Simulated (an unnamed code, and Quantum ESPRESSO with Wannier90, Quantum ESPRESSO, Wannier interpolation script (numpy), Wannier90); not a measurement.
**1T TaSSe monolayer in the unnamed code and in Quantum ESPRESSO with Wannier90**

Aim: run one cell of 1T TaSSe monolayer through two programs and see how far the Hall conductivities agree, and at what cost.

Calculated with the unnamed code, and Quantum ESPRESSO with Wannier90; PBE, plane waves, spinors with spin–orbit coupling; Wannier interpolation.

**1. Set-up**

The cell holds 3 atoms: 1 Ta, 1 S and 1 Se. Its edges and angles: a = 3.876 Å, b = 3.876 Å, c = 16.250 Å, α = 90.0°, β = 90.0°, γ = 120.0°. own sheet built from covalent radii, 13 A of vacuum; start for a relaxation. Vacuum lies along c.

 

**2. Coarse relaxation**

The built sheet is only a guess, so atoms and in-plane cell are relaxed first, cheaply: no spin–orbit coupling and a coarse mesh. The height of the cell is held.

The input, input.yaml:

```yaml
crystal:
  lattice:
    - [3.8759, 0.0, 0.0]
    - [-1.93795, 3.356628, 0.0]
    - [0.0, 0.0, 16.25]
  atoms:
    - { symbol: Ta, position: [0.0, 0.0, 0.50513127] }
    - { symbol: S, position: [0.33333333, 0.66666667, 0.59755154] }
    - { symbol: Se, position: [0.66666667, 0.33333333, 0.39731718] }
kpoints:
  mp_grid: { grid: [5, 5, 1] }
scf:
  occupations: { method: fermi_dirac, width: 0.05 }
  max_iter: 100
hamiltonian:
  xc: pbe
relax:
  adjacent_minimum: "off"
  f_tol: 0.05
  max_steps: 40
  cell: { fix: [c, alpha, beta] }
```

Launch:

```bash
$ dft run input.yaml --threads 4 --pin off --max-ram 10240MiB --backend cpu --events-out ev --progress --plain --runs-dir out
```

Numbers of over 12 decimals in the logs are rounded to 6 here.

The log of the run:

```text
Engine: dft, x86_64-unknown-linux-gnu
Pseudopotentials: kind: paw
Pseudopotential: Ta, paw, valence charge 13, recommended cutoff 420 eV (normal), Ta.paw
Pseudopotential: S, paw, valence charge 6, recommended cutoff 420 eV (normal), S.paw
Pseudopotential: Se, paw, valence charge 16, recommended cutoff 420 eV (normal), Se.paw
Functional definition: PBE
  parameter kappa = 0.804
[...]
F+E_penalty+E_count = -16306.14682036 eV   max|allowed force component| = 1.280e-3 eV/Å   (the final SCF, on the basis selected at the relaxed cell)
  cell:  # Å, volume = 168.5561 Å³
    - [3.460830, 0, 0]
    - [-1.730415, 2.997166, 0]
    - [0, 0, 16.25]
  atoms:
    - { symbol: Ta, position: [0, 0, 0.503921] }
    - { symbol: S, position: [0.333333, 0.666667, 0.594961] }
    - { symbol: Se, position: [0.666667, 0.333333, 0.401118] }
[key lines of the parts left out:]
SCF converged after 6 iterations
Free energy (F): -16306.146820 eV
Fermi energy:    1.103437 eV
P = ⅓ Tr σ = -0.0017 GPa (-0.017 kbar)
```

Run time: 4.3 s. Hardware: 4 threads of AMD EPYC 9R14 (Zen 4), shared host; peak memory 0.55 GiB; 13 s of CPU time.

Relaxation path:

```
step  energy less that of the first step (eV)  largest force component (eV/Å)  pressure (GPa)  volume (Å³)
   1                                   0.0000                          2.2414           -6.52       211.41
   2                                  -0.8326                          0.0722           -2.87       200.87
   3                                  -1.2080                          0.5786           -0.58       181.33
   4                                  -1.2977                          0.1969            0.23       163.91
   5                                  -1.3138                          0.0130           -0.05       169.10
   6                                  -1.3140                          0.0010            0.00       168.56
  7*                                  -1.3130                          0.0013            0.00       168.56
```

Relaxation steps marked * repeat the geometry before them on a plane-wave basis chosen anew for their cell, so energy and pressure can jump there.

The run keeps the 6 symmetry operations that it works with, so distortions that break them were not tested.

```
cell as run  before  after   change
      a (Å)   3.876  3.461  -10.7 %
      b (Å)   3.876  3.461  -10.7 %
```

The atoms that moved most (Å, along periodic axes as changes of fractional coordinates times the final cell, across vacuum about the mean position):

```
atom     dx     dy      dz  length
 Se3  0.000  0.000   0.062   0.062
  S2  0.000  0.000  -0.042   0.042
 Ta1  0.000  0.000  -0.020   0.020
```

Final coordinates:

```xyz
3
Lattice="3.4608 0.0000 0.0000 -1.7304 2.9972 0.0000 0.0000 0.0000 16.2500" Properties=species:S:1:pos:R:3
Ta    0.0000    0.0000    8.1887
S     0.0000    1.9981    9.6681
Se    1.7304    0.9991    6.5182
```

**3. Relaxation**

A finer mesh and a tighter force limit finish the relaxation; a new start also renews the basis for the changed cell.

The input, input.yaml:

```yaml
crystal:
  lattice:
    - [3.4608296874, 0.0, 0.0]
    - [-1.7304148437, 2.9971664275, 0.0]
    - [0.0, 0.0, 16.25]
  atoms:
    - { symbol: Ta, position: [0.0, 0.0, 0.5039212149] }
    - { symbol: S, position: [0.3333333333, 0.6666666667, 0.5949611637] }
    - { symbol: Se, position: [0.6666666667, 0.3333333333, 0.4011176114] }
kpoints:
  mp_grid: { grid: [8, 8, 1] }
scf:
  occupations: { method: fermi_dirac, width: 0.05 }
  max_iter: 100
hamiltonian:
  xc: pbe
relax:
  adjacent_minimum: "off"
  f_tol: 0.01
  max_steps: 60
  cell: { fix: [c, alpha, beta] }
```

The log of the run:

```text
[...]
Crystal: 3 atoms, lattice volume = 168.556 Å³
Basis set: ecut = 420 eV, 3265 PW (Γ), exchange–correlation on 48×48×240 points (8 copies of the dense FFT grid, shifted against one another)
Bands: 22, of which v1, the nominal top of the filled ones, is band 18 counted from 1 (17 counted from 0)
Symmetry: 6 space group operations
[...]
k-points: 10 of 64 (time reversal used)
[...]
0.000000      -0.000000      -0.013733
  P = ⅓ Tr σ = -0.0132 GPa (-0.132 kbar)
--- Relaxed structure (4 steps of the walk, 3 accepted, 1 SCFs on fresh bases) ---
[...]
cell:  # Å, volume = 166.7488 Å³
    - [3.442226, -1.3769781109552073e-18, 0]
    - [-1.721113, 2.981055, 0]
    - [0, 0, 16.25]
  atoms:
    - { symbol: Ta, position: [0, 0, 0.504399] }
    - { symbol: S, position: [0.333333, 0.666667, 0.595721] }
    - { symbol: Se, position: [0.666667, 0.333333, 0.399879] }
[key lines of the parts left out:]
SCF converged after 5 iterations
Free energy (F): -16306.113364 eV
Fermi energy:    1.075473 eV
```

Run time: 3.7 s. Hardware: 4 threads; peak memory 0.52 GiB; 12 s of CPU time.

Relaxation path:

```
step  energy less that of the first step (eV)  largest force component (eV/Å)  pressure (GPa)  volume (Å³)
   1                                   0.0000                          0.2506           -0.01       168.56
   2                                   0.0030                          0.3856           -0.34       165.37
   3                                  -0.0045                          0.0400            0.04       166.73
   4                                  -0.0046                          0.0046           -0.01       166.75
  5*                                  -0.0044                          0.0046           -0.01       166.75
```

Relaxation steps marked * repeat the geometry before them on a plane-wave basis chosen anew for their cell, so energy and pressure can jump there. Relaxation step 2 was tried and not accepted.

The run keeps the 6 symmetry operations that it works with, so distortions that break them were not tested.

```
cell as run  before  after  change
      a (Å)   3.461  3.442  -0.5 %
      b (Å)   3.461  3.442  -0.5 %
```

The atoms that moved most (Å, along periodic axes as changes of fractional coordinates times the final cell, across vacuum about the mean position):

```
atom     dx     dy      dz  length
 Se3  0.000  0.000  -0.020   0.020
  S2  0.000  0.000   0.012   0.012
 Ta1  0.000  0.000   0.008   0.008
```

Final coordinates:

```xyz
3
Lattice="3.4422 0.0000 0.0000 -1.7211 2.9811 0.0000 0.0000 0.0000 16.2500" Properties=species:S:1:pos:R:3
Ta    0.0000    0.0000    8.1965
S     0.0000    1.9874    9.6805
Se    1.7211    0.9937    6.4980
```

**4. SCF on spinors, the unnamed code**

A spin Hall current needs spin–orbit coupling here, so the states are spinors from the start. The run fixes the density and the energy scale for the windows of the Wannier step. A path through the zone is solved too, as a test for the model.

The input, input.yaml:

```yaml
crystal:
  lattice:
    - [3.4422256131, 0.0, 0.0]
    - [-1.7211128066, 2.9810548265, 0.0]
    - [0.0, 0.0, 16.25]
  atoms:
    - { symbol: Ta, position: [0.0, 0.0, 0.5043994799] }
    - { symbol: S, position: [0.3333333333, 0.6666666667, 0.5957214181] }
    - { symbol: Se, position: [0.6666666667, 0.3333333333, 0.399879092] }
kpoints:
  mp_grid: { grid: [7, 7, 1] }
  band_path:
    path:
      - [0.0, 0.0, 0.0]
      - [0.5, 0.0, 0.0]
      - [0.3333333333, 0.3333333333, 0.0]
      - [0.0, 0.0, 0.0]
    npoints: 15
scf:
  occupations: { method: fermi_dirac, width: 0.05 }
  n_extra_bands: 13
  max_iter: 120
hamiltonian:
  xc: pbe
magnetization:
  noncollinear: true
  spin_orbit: true
output:
  write_bands: true
  eigenvalues: true
checkpoint:
  write: ck
```

The log of the run:

```text
[...]
non-collinear run that drives no moment, with spin-orbit: no starting moment large enough to seed its density (crystal.atoms[].spin), no starting occupations that ask for one, no magnetisation constraint and no magnetic field, so the semilocal B_xc is pinned to zero
Crystal: 3 atoms, lattice volume = 166.749 Å³
Basis set: ecut = 420 eV, 3247 PW (Γ)
[...]
k-point 0: bands = [... 31 lower, 0.6327, 0.8845, 0.8845, 1.1380, 1.1380, 1.2748, 1.2748, 1.6030, ... 9 higher]
  k-point 1: bands = [... 31 lower, -0.7697, -0.1042, -0.0532, 1.1165, 1.1187, 2.0484, 2.0741, 2.2564, ... 9 higher]
  k-point 2: bands = [... 31 lower, -1.1144, -0.5837, -0.5384, 0.4752, 0.5003, 2.6537, 2.7201, 2.9291, ... 9 higher]
  k-point 7: bands = [... 31 lower, -2.3963, -1.9537, -1.9171, 2.0012, 2.1116, 2.2761, 2.3866, 3.3120, ... 9 higher]
[key lines of the parts left out:]
SCF converged after 10 iterations
Magnetization: |M| = 0.0000 μB,  M = (+0.0000, +0.0000, +0.0000) μB
Free energy (F): -16328.819538 eV
Fermi energy:    1.132501 eV
```

It took 10 s on 4 threads; peak memory 1 GiB; 39 s of CPU time.

This step gave:

- Fermi energy: 1.133 eV

The run, held to time reversal, converged; its Fermi energy lies at 1.13 eV on this program's zero.

**5. Topological invariants**

The run restarts from the converged density, follows the filled states over planes of the zone, and reads parities where the symmetry of the state allows it.

input.yaml, the sections that differ from step 4:

```yaml
kpoints:
  mp_grid: { grid: [7, 7, 1] }
checkpoint:
  read: ck
output:
  topological_invariants: true
# crystal, scf, hamiltonian, magnetization: as in step 4
```

The log of the run:

```text
[...]
Crystal: 3 atoms, lattice volume = 166.749 Å³
Basis set: ecut = 420 eV, 3247 PW (Γ)
Bands: 48, of which v1, the nominal top of the filled ones, is band 35 counted from 1 (34 counted from 0)
Symmetry: 6 space group operations + 6 with time reversal
[...]
k-points: 8 of 49 (time reversal used)
[...]
smallest direct gap kept (no minimum is searched for): 0 eV, known to 2.7e-4 eV, at k = (0.0000, 0.0000, 0.0000) in reciprocal vectors
  plane       ν
  k3 = 0      –   in a cell that reaches it, or an image of one, bands 35 and 36 touch: smallest gap kept 0 eV, known to 2.7e-4 eV, at k = (0.0000, 0.0000, 0.0000) in reciprocal vectors
[key lines of the parts left out:]
Converged-ψ floor refinement (derivative, response, wavefunction or occupation consumer): ⟨swp⟩=6.6  Hψ=2676  notcnv=0
SCF converged after 3 iterations
Magnetization: |M| = 0.0000 μB,  M = (+0.0000, +0.0000, +0.0000) μB
Free energy (F): -16328.819538 eV
Fermi energy:    1.132736 eV
```

Run time: 33 s. Hardware: 4 threads; peak memory 3.8 GiB; 2 min of CPU time.

Planes of the zone:

```
normal   place                         result
    b3  centre  bands touch or are unresolved
```

With an odd number of electrons, Kramers partners tie the last filled band to the next, so the system conducts and no index is defined.

**6. Wannier functions**

The dense sums are done on a tight-binding model made from this coarse mesh. The frozen window covers the Fermi energy, where the model has to be best; the outer window reaches high to give the trial orbitals states to project on.

Trial orbitals: Ta 6s, Ta 5d, S 3s, S 3p, Se 4s and Se 4p (28 spinor functions). The windows are counted from the Fermi energy of the run before: outer to 11.3 eV above it, frozen to 3.0 eV.

Changes to input.yaml since step 5:

```diff
@@ -23,2 +23,12 @@
 output:
-  topological_invariants: true
+  wannier:
+    kmesh: [5, 5, 1]
+    projections:
+      - { species: Ta, l: s, shell: 6 }
+      - { species: Ta, l: d, shell: 5 }
+      - { species: S, l: s, shell: 3 }
+      - { species: S, l: p, shell: 3 }
+      - { species: Se, l: s, shell: 4 }
+      - { species: Se, l: p, shell: 4 }
+    seedname: w
+    disentanglement: { window: [-13.65, 12.43], frozen_window: [-13.65, 4.13] }
```

The log of the run:

```text
[...]
Crystal: 3 atoms, lattice volume = 166.749 Å³
Basis set: ecut = 420 eV, 3247 PW (Γ)
Bands: 48, of which v1, the nominal top of the filled ones, is band 35 counted from 1 (34 counted from 0)
Symmetry: 6 space group operations + 6 with time reversal
[...]
k-points: 8 of 49 (time reversal used)
Projection manifold: j_resolved (fully-relativistic pseudo-atomic orbitals)
[...]
k-point 0: bands = [... 31 lower, 0.6330, 0.8848, 0.8848, 1.1382, 1.1382, 1.2750, 1.2750, 1.6033, ... 9 higher]
  k-point 1: bands = [... 31 lower, -0.7695, -0.1040, -0.0529, 1.1167, 1.1189, 2.0486, 2.0743, 2.2566, ... 9 higher]
  k-point 2: bands = [... 31 lower, -1.1142, -0.5835, -0.5382, 0.4754, 0.5005, 2.6539, 2.7203, 2.9294, ... 9 higher]
  k-point 7: bands = [... 31 lower, -2.3961, -1.9535, -1.9169, 2.0015, 2.1118, 2.2763, 2.3868, 3.3122, ... 9 higher]
[key lines of the parts left out:]
SCF converged after 3 iterations
Magnetization: |M| = 0.0000 μB,  M = (+0.0000, +0.0000, +0.0000) μB
Free energy (F): -16328.819538 eV
Fermi energy:    1.132736 eV
```

Wall time 9.3 s (4 threads); peak memory 1 GiB.

The run warns that some states missed the solver's threshold; the test on the path below shows whether that reached the model.

The run wrote the overlaps, projections and energies for the next step.

(Part 1 of 3 ends here.)

[Logs and program files are shortened in this print: banners, set-up blocks, solver, clock and traceback lines can be left out without a mark of their own.]

[Logs are printed without paths, hosts, clocks, repeated set-up lines and the standing remarks that a program may print on its own settings, such as how far it seeks lower states.]

[Hosts, paths, dates, database ids (printed as entryN), source tags and the programs' standing remarks are cut or masked in the printed files.]

[Where a cell is said to come from a database of computed structures, the database is the Materials Project.]

[Lattice constants of own cells that a recipe calls measured were typed without a cited source.]

[This study's Quantum ESPRESSO runs used version 7.5.]
